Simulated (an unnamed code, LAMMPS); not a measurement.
## Finding the fault: Zn2+ BF4- in dimethoxyethane and tetrahydrofuran at 360 K (85 atoms)

Program: the unnamed code. The cell: 20 C, 8 O, 46 H, 2 B, 8 F and 1 Zn.

Input file input.yaml:

```yaml
crystal:
  lattice:
    - [9.70304, 0.0, 0.0]
    - [0.0, 9.70304, 0.0]
    - [0.0, 0.0, 9.70304]
  atoms:
    - { symbol: C, position: [0.10958, 0.97764, 0.27092] }
    - { symbol: O, position: [0.07472, 0.10715, 0.20583] }
    - { symbol: C, position: [0.94182, 0.14308, 0.26313] }
    - { symbol: C, position: [0.90223, 0.28314, 0.21108] }
    - { symbol: O, position: [0.99216, 0.31078, 0.09473] }
    - { symbol: C, position: [0.91439, 0.39642, 0.0072] }
    - { symbol: H, position: [0.11313, 0.9823, 0.37541] }
    - { symbol: H, position: [0.04635, 0.89512, 0.24138] }
    - { symbol: H, position: [0.20873, 0.95649, 0.22731] }
    - { symbol: H, position: [0.87203, 0.07695, 0.20896] }
    - { symbol: H, position: [0.92579, 0.12742, 0.37415] }
    - { symbol: H, position: [0.79825, 0.29346, 0.18437] }
    - { symbol: H, position: [0.93497, 0.35302, 0.29153] }
    - { symbol: H, position: [0.80809, 0.37096, 0.99272] }
    - { symbol: H, position: [0.96929, 0.40245, 0.91011] }
    - { symbol: H, position: [0.91768, 0.49986, 0.0458] }
    - { symbol: C, position: [0.3972, 0.78341, 0.69807] }
    - { symbol: O, position: [0.25211, 0.73669, 0.70677] }
    [... 61 atom lines left out ...]
    - { symbol: B, position: [0.2112, 0.42285, 0.39672] }
    - { symbol: F, position: [0.20918, 0.35331, 0.52234] }
    - { symbol: F, position: [0.17375, 0.32547, 0.29305] }
    - { symbol: F, position: [0.33654, 0.46674, 0.35452] }
    - { symbol: F, position: [0.10784, 0.52546, 0.37315] }
    - { symbol: Zn, position: [0.16398, 0.24334, 0.10797] }
kpoints:
  mp_grid: { grid: [1, 1, 1] }
hamiltonian:
  xc: pbe
  dispersion: d3bj
scf:
  occupations: { method: fixed }
  eigensolver: { kind: { support_functions: { accuracy: low, radius: "4 eV" } } }
  max_iter: 100
output:
  forces: true
```

Run with:

```sh
$ dft run input.yaml --threads 4 --pin off --max-ram 8192MiB --backend cpu --events-out ev --progress --plain --runs-dir out
```

The program printed:

```text
Error: YAML parse error: error: line 99 column 70: expected [length], got [energy] (`eV`)
   --> <input>:99:66
    |
 97 | …
 98 | …upations: { method: fixed }
 99 | …ensolver: { kind: { support_functions: { accuracy: low, radius: "4 eV" } } }
    |                                                                  ^ expected [length], got [energy] (`eV`)
100 | …_iter: 100
101 | …t:
    |
```

Wall time 0.02 s (4 threads of Arm Neoverse V2, shared host); peak memory 0.022 GiB.

What is at fault here, and what would mend it?

A radius in the wrong unit: support_functions.accuracy = "low" and support_functions.radius = "4 eV".

The fix is to give the radius as a length.

The program refused it before any cycle.

[Logs are printed without paths, hosts, clocks, repeated set-up lines and the standing remarks that a program may print on its own settings, such as how far it seeks lower states.]

[Hosts, paths, dates, database ids (printed as entryN), source tags and the programs' standing remarks are cut or masked in the printed files.]
